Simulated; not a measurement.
# Phonons of W-Ag-W stack of (111) layers

Question: is the lattice of W-Ag-W stack of (111) layers stable, and if so, what are its coupling constant and resistivity?

Program: an electronic-structure code. Level of theory: DFT PBE, scalar-relativistic, plane waves, PAW; PAW set soft_1. Results are calculated unless marked as measured.

## 1. Starting point

The cell holds 3 atoms: 2 W and 1 Ag. Cell: a = 2.892 Å, b = 2.892 Å, c = 15.723 Å, α = 90.0°, β = 90.0°, γ = 120.0°. Vacuum lies along c.

## 2. Relaxation

Lattice constant and positions set the bands and the force constants, so the cell is relaxed first.

File input.yaml:

```yaml
crystal:
  lattice:
    - [2.89207, 0.0, 0.0]
    - [-1.44603, 2.5046, 0.0]
    - [0.0, 0.0, 15.72273]
  atoms:
    - { symbol: W, position: [0.0, 0.0, 0.34981213] }
    - { symbol: Ag, position: [0.33333333, 0.66666667, 0.5] }
    - { symbol: W, position: [0.66666667, 0.33333333, 0.65018787] }
  periodic: [true, true, false]
kpoints:
  mp_grid: { grid: [12, 12, 1] }
hamiltonian:
  xc: pbe
  pseudopotentials: { kind: paw, paw: { folder: soft_1 } }
scf:
  occupations: { method: gaussian, width: 0.1 }
output:
  forces: true
  stress: true
  eigenvalues: true
relax:
  adjacent_minimum: "off"
  f_tol: 0.005
  max_steps: 80
  cell: { stress_2d_tol: 0.02 }
```

Launch:

```sh
dft run input.yaml --threads 4 --pin off --max-ram 12288MiB --backend cpu --events-out ev --progress --plain --runs-dir out
```

Numbers of over 12 decimals in the logs are rounded to 6 here.

Log:

```text
Warning: crystal.periodic: the lattice vector that does not repeat stood 0.000° off the slab's normal, 15.723 Å along it as the deck builds it. The run solves the slab on a vector along the normal, 33.245 Å long, with every atom where it was (on the deck's vector they left 11.00 Å outside them, and the widest stretch free of ions among them is 2.36 Å). A fractional position that the run reports is one of the run's ce [...]
crystal.periodic: the lattice vector that does not repeat stood 0.000° off the slab's normal, 15.723 Å along it as the deck builds it. The run solves the slab on a vector along the normal, 33.245 Å long, with every atom where it was (on the deck's vector they left 11.00 Å outside them, and the widest stretch free of ions among them is 2.36 Å). A fractional position that the run reports is one of the run's cell, which [...]
Engine: dft, aarch64-unknown-linux-gnu
Pseudopotentials: kind: paw
Pseudopotential: W, paw, valence charge 14, recommended cutoff 420 eV (normal), soft_1/W.paw
Pseudopotential: Ag, paw, valence charge 19, recommended cutoff 420 eV (normal), soft_1/Ag.paw
Functional definition: PBE
  parameter kappa = 0.804
  parameter beta = 0.066725
  exchange = pbe_x(kappa = kappa, mu = beta*pi^2/3)
  correlation = pbe_c(beta = beta)
Crystal: 3 atoms, lattice volume = 240.813 Å³
Basis set: ecut = 420 eV, 4707 PW (Γ), exchange–correlation on 40×40×450 points (8 copies of the dense FFT grid, shifted against one another)
Bands: 29, of which v1, the nominal top of the filled ones, is band 24 counted from 1 (23 counted from 0)
Symmetry: 12 space group operations
Space group: P-3m1 (ITA 164), of the structure as read, at distance tolerance 6.2e-5 Å
k-points: 19 of 144
Non-local potential: W, projectors of the file, l = 0: 3, l = 1: 2, l = 2: 2, l = 3: 1
Non-local potential: Ag, projectors of the file, l = 0: 3, l = 1: 2, l = 2: 2, l = 3: 1
PAW form: soft (Blöchl's): semilocal exchange-correlation on the pseudo side does not see the compensation charge
PAW one-centre angular grid: W, 590 points (default); XC on 64 Gauss nodes
PAW one-centre angular grid: Ag, 590 points (default); XC on 64 Gauss nodes
Initial density: superposition of atomic densities (neutral atoms: chi_scale 0, normalization atom)
Initial wavefunctions: pseudopotential atomic-orbital guess
Functional: x = pbe(κ = 0.804, μ = 0.219515), c = pbe(β = 0.066725)
SCF iter   1: F=—  HF=-28359.662064 eV  |F-HF|=—  |Δ(HF+E_count)|=         —  Δρ=5.27e-2  dr2=1.18e1  ethr=3.10e-3  ⟨swp⟩=13.1  Hψ=3992  notcnv=0
preconditioner: auto → LDOS  [metal: Δε(μ)=0.034 eV  Ē_g=4.800 eV  σ=0.100 eV  W_gap=0.19  n_scr=20 (ndim 8)  ℏωp=11.5 eV  f_vac=0.717  D(μ)=3.60/eV (n_scr^D=16)  β→1.0]
SCF iter   2: F=—  HF=-28358.158918 eV  |F-HF|=—  |Δ(HF+E_count)|=    1.50e0  Δρ=2.35e-2  dr2=2.54e0  ethr=3.10e-3  ⟨swp⟩=4.1  Hψ=1587  notcnv=0  defer=12
SCF iter   3: F=—  HF=-28357.832720 eV  |F-HF|=—  |Δ(HF+E_count)|=   3.26e-1  Δρ=1.28e-2  dr2=4.53e-1  ethr=3.10e-3  ⟨swp⟩=3.4  Hψ=1534  notcnv=0  defer=12
SCF iter   4: F=—  HF=-28357.752609 eV  |F-HF|=—  |Δ(HF+E_count)|=   8.01e-2  Δρ=3.52e-3  dr2=7.72e-2  ethr=9.63e-4  ⟨swp⟩=3.0  Hψ=1129  notcnv=0  defer=12
SCF iter   5: F=—  HF=-28357.741339 eV  |F-HF|=—  |Δ(HF+E_count)|=   1.13e-2  Δρ=1.53e-3  dr2=1.22e-2  ethr=1.64e-4  ⟨swp⟩=2.7  Hψ=1096  notcnv=0  defer=12
SCF iter   6: F=—  HF=-28357.739658 eV  |F-HF|=—  |Δ(HF+E_count)|=   1.68e-3  Δρ=4.76e-4  dr2=1.08e-3  ethr=2.59e-5  ⟨swp⟩=3.1  Hψ=984  notcnv=0  defer=12
SCF iter   7: F=—  HF=-28357.739569 eV  |F-HF|=—  |Δ(HF+E_count)|=   8.93e-5  Δρ=1.04e-4  dr2=1.77e-5  ethr=2.31e-6  ⟨swp⟩=3.4  Hψ=1039  notcnv=0  defer=12
SCF iter   8: F=—  HF=-28357.739558 eV  |F-HF|=—  |Δ(HF+E_count)|=   1.16e-5  Δρ=5.91e-5  dr2=9.88e-6  ethr=3.77e-8  ⟨swp⟩=3.7  Hψ=1322  notcnv=0  defer=12
iter 9 did not close the SCF: its close was put off until two iterations running show no level that it waits for move by more than its bar (scf_convergence_deferred on its scf_iter line)
SCF iter   9: F=-28357.739558 eV  HF=-28357.739557 eV  |F-HF|=2.27e-7  |Δ(HF+E_count)|=   1.53e-7  Δρ=6.79e-6  dr2=7.62e-8  ethr=2.13e-10  ⟨swp⟩=15.7  Hψ=4428  notcnv=0
SCF iter  10: F=-28357.739558 eV  HF=-28357.739558 eV  |F-HF|=2.45e-8  |Δ(HF+E_count)|=   2.27e-7  Δρ=1.62e-6  dr2=4.75e-9  ethr=1.62e-10  ⟨swp⟩=4.3  Hψ=2324  notcnv=0
SCF 1 converged in 10 iterations: F = -28357.739558 eV  dr2 = 4.75e-9
  greatest PAW one-centre occupation: 1.002 electrons in one spin orbital (limit 2), on the Ag atom at site 1 (counted from 0), in its partial waves of l = 0
relax step   1: F+E_penalty+E_count = -28357.73955768 eV  Δ(F+E_penalty+E_count) = +0.000e0 eV  max|allowed force component| = 1.422e-1 eV/Å  Δτ_max = 0.0000 Å  P = -20.416 N/m  Ω = 240.813 Å³  fix = [c, alpha, beta]  reactions: c -0.000 N/m  (10 SCF iters, dr2 threshold 1.00e-7 eV, accepted)
Crystal: 3 atoms, lattice volume = 217.774 Å³
Basis set: ecut = 420 eV, 4269 PW (Γ), exchange–correlation on 40×40×450 points (8 copies of the dense FFT grid, shifted against one another)
Initial density: handed on by an earlier stage of this run
Initial wavefunctions: those handed on with the density
iter 1 solved again at ethr=6.59e-4 eV; its pass at ethr=3.10e-3 eV (dr2=3.10e-1 eV) is discarded
SCF iter   1: F=—  HF=-28358.379897 eV  |F-HF|=—  |Δ(HF+E_count)|=         —  Δρ=6.09e-3  dr2=3.13e-1  ethr=6.59e-4  ⟨swp⟩=2.2  Hψ=4600  notcnv=0
preconditioner: auto → LDOS  [metal: Δε(μ)=0.020 eV  Ē_g=5.768 eV  σ=0.100 eV  W_gap=0.11  n_scr=22 (ndim 8)  ℏωp=12.1 eV  f_vac=0.716  D(μ)=4.53/eV (n_scr^D=20)  β→1.0]
SCF iter   2: F=—  HF=-28358.338161 eV  |F-HF|=—  |Δ(HF+E_count)|=   4.17e-2  Δρ=2.47e-3  dr2=4.53e-2  ethr=6.59e-4  ⟨swp⟩=2.5  Hψ=755  notcnv=0
SCF iter   3: F=—  HF=-28358.336469 eV  |F-HF|=—  |Δ(HF+E_count)|=   1.69e-3  Δρ=9.03e-4  dr2=2.10e-3  ethr=9.64e-5  ⟨swp⟩=2.6  Hψ=963  notcnv=0  defer=2
SCF iter   4: F=—  HF=-28358.336349 eV  |F-HF|=—  |Δ(HF+E_count)|=   1.20e-4  Δρ=1.55e-4  dr2=8.29e-5  ethr=4.46e-6  ⟨swp⟩=3.6  Hψ=1293  notcnv=0  defer=2
SCF iter   5: F=—  HF=-28358.336304 eV  |F-HF|=—  |Δ(HF+E_count)|=   4.49e-5  Δρ=5.19e-5  dr2=9.39e-6  ethr=1.76e-7  ⟨swp⟩=3.5  Hψ=1241  notcnv=0  defer=2
SCF iter   6: F=—  HF=-28358.336306 eV  |F-HF|=—  |Δ(HF+E_count)|=   1.35e-6  Δρ=1.41e-5  dr2=8.10e-7  ethr=2.00e-8  ⟨swp⟩=3.5  Hψ=1170  notcnv=0  defer=2
iter 7 did not close the SCF: its close was put off until two iterations running show no level that it waits for move by more than its bar (scf_convergence_deferred on its scf_iter line)
[...]
preconditioner: auto → LDOS  [metal: Δε(μ)=0.071 eV  Ē_g=5.842 eV  σ=0.100 eV  W_gap=0.37  n_scr=22 (ndim 8)  ℏωp=12.3 eV  f_vac=0.705  D(μ)=2.18/eV (n_scr^D=14)  β→1.0]
SCF iter   2: F=—  HF=-28358.390011 eV  |F-HF|=—  |Δ(HF+E_count)|=   1.77e-2  Δρ=6.76e-3  dr2=2.48e-1  ethr=7.92e-4  ⟨swp⟩=3.8  Hψ=1309  notcnv=0
SCF iter   3: F=—  HF=-28358.345755 eV  |F-HF|=—  |Δ(HF+E_count)|=   4.43e-2  Δρ=1.28e-3  dr2=6.37e-3  ethr=5.28e-4  ⟨swp⟩=3.3  Hψ=1331  notcnv=0  defer=9
SCF iter   4: F=—  HF=-28358.346276 eV  |F-HF|=—  |Δ(HF+E_count)|=   5.21e-4  Δρ=5.06e-4  dr2=6.12e-4  ethr=1.36e-5  ⟨swp⟩=3.4  Hψ=1182  notcnv=0  defer=9
SCF iter   5: F=—  HF=-28358.346190 eV  |F-HF|=—  |Δ(HF+E_count)|=   8.64e-5  Δρ=1.48e-4  dr2=2.04e-5  ethr=1.30e-6  ⟨swp⟩=3.5  Hψ=1255  notcnv=0  defer=9
SCF iter   6: F=—  HF=-28358.346168 eV  |F-HF|=—  |Δ(HF+E_count)|=   2.15e-5  Δρ=7.83e-5  dr2=8.49e-6  ethr=4.35e-8  ⟨swp⟩=3.8  Hψ=1407  notcnv=0  defer=9
SCF iter   7: F=—  HF=-28358.346165 eV  |F-HF|=—  |Δ(HF+E_count)|=   2.75e-6  Δρ=1.79e-5  dr2=3.50e-7  ethr=1.81e-8  ⟨swp⟩=4.3  Hψ=1358  notcnv=0  defer=9
SCF iter   8: F=-28358.346166 eV  HF=-28358.346166 eV  |F-HF|=6.82e-9  |Δ(HF+E_count)|=   3.20e-7  Δρ=4.96e-6  dr2=2.85e-8  ethr=6.38e-10  ⟨swp⟩=35.0  Hψ=4115  notcnv=0
SCF 3 converged in 8 iterations: F = -28358.346166 eV  dr2 = 2.85e-8
  greatest PAW one-centre occupation: 1.001 electrons in one spin orbital (limit 2), on the Ag atom at site 1 (counted from 0), in its partial waves of l = 0
relax step   3: F+E_penalty+E_count = -28358.34616578 eV  Δ(F+E_penalty+E_count) = -9.860e-3 eV  max|allowed force component| = 3.522e-1 eV/Å  Δτ_max = 0.1951 Å  P = +2.171 N/m  Ω = 209.107 Å³  energy of the carried Pulay correction = +3.156e-3 eV  fix = [c, alpha, beta]  reactions: c +0.000 N/m  (8 SCF iters, dr2 threshold 3.00e-7 eV, accepted)
[...]
relax step   4: F+E_penalty+E_count = -28358.38959318 eV  Δ(F+E_penalty+E_count) = -4.343e-2 eV  max|allowed force component| = 4.570e-2 eV/Å  Δτ_max = 0.0944 Å  P = -0.265 N/m  Ω = 212.281 Å³  energy of the carried Pulay correction = +2.820e-3 eV  fix = [c, alpha, beta]  reactions: c -0.000 N/m  (7 SCF iters, dr2 threshold 3.00e-7 eV, accepted)
[...]
relax step   5: F+E_penalty+E_count = -28358.39005156 eV  Δ(F+E_penalty+E_count) = -4.584e-4 eV  max|allowed force component| = 7.562e-3 eV/Å  Δτ_max = 0.0112 Å  P = +0.245 N/m  Ω = 212.053 Å³  energy of the carried Pulay correction = +2.844e-3 eV  fix = [c, alpha, beta]  reactions: c +0.000 N/m  (5 SCF iters, dr2 threshold 1.31e-7 eV, accepted)
[...]
relax step   6: F+E_penalty+E_count = -28358.39008203 eV  Δ(F+E_penalty+E_count) = -3.047e-5 eV  max|allowed force component| = 2.918e-5 eV/Å  Δτ_max = 0.0009 Å  P = +0.007 N/m  Ω = 212.232 Å³  energy of the carried Pulay correction = +2.825e-3 eV  fix = [c, alpha, beta]  reactions: c +0.000 N/m  (5 SCF iters, dr2 threshold 6.94e-8 eV, accepted)
Initial wavefunctions: pseudopotential atomic-orbital guess (no wavefunctions were taken with the density)
iter 1 solved again at ethr=4.82e-7 eV; its pass at ethr=3.10e-3 eV (dr2=2.26e-4 eV) is discarded
SCF iter   1: F=—  HF=-28358.387267 eV  |F-HF|=—  |Δ(HF+E_count)|=         —  Δρ=1.32e-4  dr2=5.66e-6  ethr=4.82e-7  ⟨swp⟩=6.3  Hψ=6683  notcnv=0
preconditioner: auto → LDOS  [metal: Δε(μ)=0.023 eV  Ē_g=5.974 eV  σ=0.100 eV  W_gap=0.13  n_scr=22 (ndim 8)  ℏωp=12.2 eV  f_vac=0.711  D(μ)=3.27/eV (n_scr^D=16)  β→1.0]
SCF iter   2: F=—  HF=-28358.387269 eV  |F-HF|=—  |Δ(HF+E_count)|=   1.34e-6  Δρ=6.19e-5  dr2=5.96e-6  ethr=1.20e-8  ⟨swp⟩=4.1  Hψ=1409  notcnv=0
SCF iter   3: F=—  HF=-28358.387279 eV  |F-HF|=—  |Δ(HF+E_count)|=   1.01e-5  Δρ=1.54e-5  dr2=7.34e-7  ethr=1.20e-8  ⟨swp⟩=3.1  Hψ=1192  notcnv=0
SCF iter   4: F=—  HF=-28358.387247 eV  |F-HF|=—  |Δ(HF+E_count)|=   3.13e-5  Δρ=2.96e-6  dr2=4.44e-8  ethr=1.56e-9  ⟨swp⟩=4.2  Hψ=1348  notcnv=0
SCF iter   5: F=—  HF=-28358.387247 eV  |F-HF|=—  |Δ(HF+E_count)|=   1.89e-8  Δρ=1.77e-6  dr2=1.89e-8  ethr=9.45e-11  ⟨swp⟩=3.5  Hψ=1204  notcnv=0
SCF iter   6: F=—  HF=-28358.387247 eV  |F-HF|=—  |Δ(HF+E_count)|=   9.97e-9  Δρ=3.51e-7  dr2=3.41e-10  ethr=4.01e-11  ⟨swp⟩=3.7  Hψ=1042  notcnv=0
SCF iter   7: F=—  HF=-28358.387247 eV  |F-HF|=—  |Δ(HF+E_count)|=   1.82e-9  Δρ=9.61e-8  dr2=1.20e-11  ethr=1.00e-12  ⟨swp⟩=3.5  Hψ=1216  notcnv=0
SCF iter   8: F=-28358.387247 eV  HF=-28358.387247 eV  |F-HF|=1.38e-10  |Δ(HF+E_count)|=  4.37e-10  Δρ=1.77e-8  dr2=5.91e-13  ethr=1.00e-12  ⟨swp⟩=15.6  Hψ=4285  notcnv=0
SCF 7 converged in 8 iterations: F = -28358.387247 eV  dr2 = 5.91e-13
relax step   7: F+E_penalty+E_count = -28358.38724746 eV  Δ(F+E_penalty+E_count) = +2.835e-3 eV  max|allowed force component| = 4.548e-4 eV/Å  Δτ_max = 0.0000 Å  P = +0.009 N/m  Ω = 212.232 Å³  fix = [c, alpha, beta]  reactions: c +0.000 N/m  stress off target by 9.23e-3 N/m on what of the cell is left free  SCF on the basis re-selected at this cell (its energy is not comparable with the rows above)  (8 SCF iters)
basis re-selected at this cell: Δ(F+E_penalty+E_count) = +2.835e-3 eV, ΔP = +0.002 N/m vs the last step (what re-selecting the basis moved, of the pressure what is left beyond the Pulay correction that the steps carried, after the strain that the cell walked since its last selection, with what the two solves' SCF thresholds leave and, on support functions, any second-order correction that the steps lacked; it is no m [...]
SCF converged after 8 iterations
Free energy (F): -28358.387247 eV
Harris-Foulkes:  -28358.387247 eV  (|F-HF|=1.38e-10)
Internal energy: -28358.370891 eV  (E = F + TS)
E sigma→0 (E₀):  -28358.379069 eV
Entropy (-TS):   -0.016357 eV (-5.452 meV/atom)
Fermi energy:    -5.785439 eV
--- Per-component energies (eV) ---
  E_band       = -1624.189066
  E_kinetic    = 1306.501660
  E_local      = -192182.665613  (includes V_loc(G=0)·N_el)
  E_nonlocal   = -18.242623
  E_hartree    = 95376.158939
  E_xc         = -691.429738
  E_vxc        = -660.060831  (∫ρ·V_xc dr)
  E_paw        = -21109.277256  (= ΣΔE_a)
  E_vpaw       = -822.040278  (= ΣTr[D̂ρ^β])
  E_aug_tail   = 0.000681  (compensation charges beyond the density's cutoff)
  E_ewald      = 88960.583059
  E_smearing   = -0.016357  (= −TS)
  E_closure    = 0.000000  (closes the sum)
  Σ components = -28358.387247   (vs F -28358.387247, Δ=0.00e0)
--- Forces (eV/Å), atoms counted from 1 ---
  atom   1  W      0.00000000    -0.00000000    -0.00045483
  atom   2  Ag     0.00000000    -0.00000000     0.00000000
  atom   3  W     -0.00000000     0.00000000     0.00045483
  max |Σ_I F_I| component: 4.63e-18 eV/Å
--- 2D stress c σ (N/m, compression-positive) ---
        0.009228      -0.000000       0.000000
        0.000000       0.009228       0.000000
        0.000000       0.000000       0.000000
  P = ½ c Tr σ = 0.0092 N/m
--- Band table (eV; the first three rows and the last of 19) ---
  k-point 0: bands = [... 20 lower, -8.1334, -6.3579, -5.8818, -5.8818, -5.8209, -5.8209, -5.7236, -2.2670, ... 1 higher]
  k-point 1: bands = [... 20 lower, -7.7954, -6.3761, -6.1617, -6.1091, -5.8983, -5.5898, -5.5322, -2.5206, ... 1 higher]
  k-point 2: bands = [... 20 lower, -7.3060, -6.7135, -6.6381, -6.3756, -6.3552, -4.7384, -4.6876, -2.9138, ... 1 higher]
  k-point 18: bands = [... 20 lower, -6.7136, -6.6965, -6.6965, -6.6949, -6.4223, -4.3599, -4.3599, 0.5252, ... 1 higher]
--- Relaxed structure (6 steps of the walk, 6 accepted, 1 SCFs on fresh bases) ---
  F+E_penalty+E_count = -28358.38724746 eV   max|allowed force component| = 4.548e-4 eV/Å   (the final SCF, on the basis selected at the relaxed cell)
  cell:  # Å, volume = 212.2321 Å³
    - [2.715027, -2.710036795524015e-6, 0]
    - [-1.357511, 2.351283, 0]
    - [0, 0, 33.245453]
  atoms:
    - { symbol: W, position: [1.01318572033827e-18, -1.0131822170164378e-18, 0.161311] }
    - { symbol: Ag, position: [0.333333, 0.666667, 0.236464] }
    - { symbol: W, position: [0.666667, 0.333333, 0.311618] }
```

Elapsed: 20 s, on 4 threads of Arm Neoverse V1, shared host; peak memory 0.6 GiB; 76 s of CPU time.

Relaxation path:

```csv
step,energy less that of the first step (eV),largest force component (eV/Å),volume (Å³)
1,0.0000,0.1422,240.81
2,-0.5967,0.3580,217.77
3,-0.6066,0.3522,209.11
4,-0.6500,0.0457,212.28
5,-0.6505,0.0076,212.05
6,-0.6505,0.0000,212.23
7*,-0.6477,0.0005,212.23
```

Relaxation steps marked * repeat the geometry before them on a plane-wave basis chosen anew for their cell, so energy and pressure can jump there.

The run keeps the 12 symmetry operations that it works with, so distortions that break them were not tested.

```csv
cell as run,before,after,change
a (Å),2.892,2.715,-6.1 %
b (Å),2.892,2.715,-6.1 %
```

The atoms that moved most (Å, along periodic axes as changes of fractional coordinates times the final cell, across vacuum about the mean position):

```csv
atom,dx,dy,dz,length
W3,0.000,0.000,0.137,0.137
W1,0.000,0.000,-0.137,0.137
```

Final coordinates:

```xyz
3
Lattice="2.7150 0.0000 0.0000 -1.3575 2.3513 0.0000 0.0000 0.0000 33.2455" Properties=species:S:1:pos:R:3
W     0.0000    0.0000    5.3629
Ag    0.0000    1.5675    7.8614
W     1.3575    0.7838   10.3599
```

This step gave:

```
metallic on mesh  : yes
gap on the k-mesh : 0 eV
```

The relaxation ends with a largest force component of 4.6e-4 eV/Å.

## 3. Relaxing tightly for phonons

Residual forces and stress shift phonon frequencies, so the cell is relaxed again, with tight thresholds and the mesh and smearing of this input.

input.yaml, the sections that differ from step 2:

```yaml
crystal:
  lattice:
    - [2.7150265638, -2.71e-06, 0.0]
    - [-1.3575109349, 2.3512833312, 0.0]
    - [0.0, 0.0, 33.2454533171]
  atoms:
    - { symbol: W, position: [0.0, 0.0, 0.161311092] }
    - { symbol: Ag, position: [0.3333333333, 0.6666666667, 0.2364643648] }
    - { symbol: W, position: [0.6666666667, 0.3333333333, 0.3116176375] }
  periodic: [true, true, false]
scf:
  occupations: { method: methfessel_paxton, width: 0.2 }
relax:
  adjacent_minimum: "off"
  f_tol: 0.001
  max_steps: 60
  cell: { stress_2d_tol: 0.002 }
# kpoints, hamiltonian, output: as in step 2
```

Log:

```text
[the first part of the log is left out]
  E_vxc        = -660.059035  (∫ρ·V_xc dr)
  E_paw        = -21109.271531  (= ΣΔE_a)
  E_vpaw       = -822.033344  (= ΣTr[D̂ρ^β])
  E_aug_tail   = 0.000682  (compensation charges beyond the density's cutoff)
  E_ewald      = 88954.421095
  E_smearing   = -0.000660  (= −TS)
  E_closure    = 0.000000  (closes the sum)
  Σ components = -28358.380702   (vs F -28358.380702, Δ=0.00e0)
[...]
--- 2D stress c σ (N/m, compression-positive) ---
       -0.000023       0.000000       0.000000
        0.000000      -0.000023       0.000000
        0.000000       0.000000      -0.000000
  P = ½ c Tr σ = -0.0000 N/m
--- Band table (eV; the first three rows and the last of 19) ---
[...]
--- Relaxed structure (5 steps of the walk, 4 accepted, 1 SCFs on fresh bases) ---
[...]
cell:  # Å, volume = 212.2750 Å³
    - [2.715301, -2.71031483196026e-6, 0]
    - [-1.357648, 2.351521, 0]
    - [0, 0, 33.2454533171]
  atoms:
    - { symbol: W, position: [0, 0, 0.161340] }
    - { symbol: Ag, position: [0.333333, 0.666667, 0.236464] }
    - { symbol: W, position: [0.666667, 0.333333, 0.311588] }
```

The job ended after 15 s (4 threads; peak memory 0.58 GiB; 57 s of CPU time).

Little changed from the start: no atom moved by 0.005 Å and no cell edge by 0.1 %.

(Part 1 of 3 ends here.)

[Logs are printed without paths, hosts, clocks, repeated set-up lines and the standing remarks that a program may print on its own settings, such as how far it seeks lower states.]

[Hosts, paths, dates, database ids (printed as entryN), source tags and the programs' standing remarks are cut or masked in the printed files.]
